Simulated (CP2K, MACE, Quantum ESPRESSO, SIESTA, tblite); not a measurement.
# Counterpoise by hand: Ti(0001) on Si(111), film 2.3 A thick (50 atoms), CP2K double zeta, PBE+D3(BJ)

The cell holds 50 atoms (32 Si, 14 Ti and 4 H). Recipe: Ti(0001) slab, 1 repeats (2.3 Å between outer planes), strained in the plane by up to 0.2 % to a cell of 52 Å^2 of Si(111) (4 repeats); H on the bottom face; 14 Å of vacuum, lowest layers held; starting gap 2.2 Å. Of 4 lateral registries the lowest after a short relaxation was kept. Relaxed with the MACE-MP-0b2 potential. Lattice constants are starting values near those of PBE.

Calculated with CP2K 2026.2: PBE+D3(BJ); DZVP-MOLOPT-SR, GTH-PBE potentials, 800 Ry; k-points Γ. All runs use one cell and frozen positions; the face is 51.81 Å².

| run | free energy (eV) |
| --- | --- |
| whole cell | -25652.656 |
| lower part alone | -3474.386 |
| upper part alone | -22160.081 |
| lower part, with the upper part's basis functions | -3474.502 |
| upper part, with the lower part's basis functions | -22160.223 |

**Question.** Find the interaction energy per area with and without counterpoise, and the basis set superposition error of each part.

**Working.**

Uncorrected: -25652.656 − (-3474.386) − (-22160.081) = -18.189 eV, or -351.1 meV/Å².

The added functions change the lower part by -3474.502 − (-3474.386) = -0.116 eV and the upper part by -22160.223 − (-22160.081) = -0.142 eV, both downwards, as a larger basis should.

Counterpoise: -25652.656 − (-3474.502) − (-22160.223) = -17.931 eV, or -346.1 meV/Å².

A plane-wave run of the same three cells (Quantum ESPRESSO, PBE+D3(BJ); plane waves, SSSP efficiency, 60/480 Ry; k-points Γ), whose basis doesn't follow the atoms, gives -18.264 eV, or -352.5 meV/Å². The uncorrected value lies 1.4 meV/Å² from it and the corrected one 6.4, on the same side.

Limits: the two programs also differ in potentials, and the geometry isn't a DFT minimum.

Wall times in the study that this comes from, which may hold more runs than are used here, on shared hosts:

| program | run | level | formula | atoms | k-mesh | basis | hardware | runs | wall time |
| --- | --- | --- | --- | --- | --- | --- | --- | --- | --- |
| Quantum ESPRESSO's pw.x | SCF | PBE+D3(BJ) | Ti7Si16H2; Si8H; Ti | 14 to 50 | 1×1×1 | – | 4 MPI ranks of Arm Neoverse V2 | 6 | 2.7 to 17 min each |
| Quantum ESPRESSO's pw.x | SCF | PBE | Ti7Si16H2; Si8H; Ti | 14 to 50 | 1×1×1 | – | 4 MPI ranks of Arm Neoverse V2 | 3 | 2.7 to 11 min each |

[Hosts, paths, dates, database ids (printed as entryN), source tags and the programs' standing remarks are cut or masked in the printed files.]

[This study's Quantum ESPRESSO runs used version 7.5.]
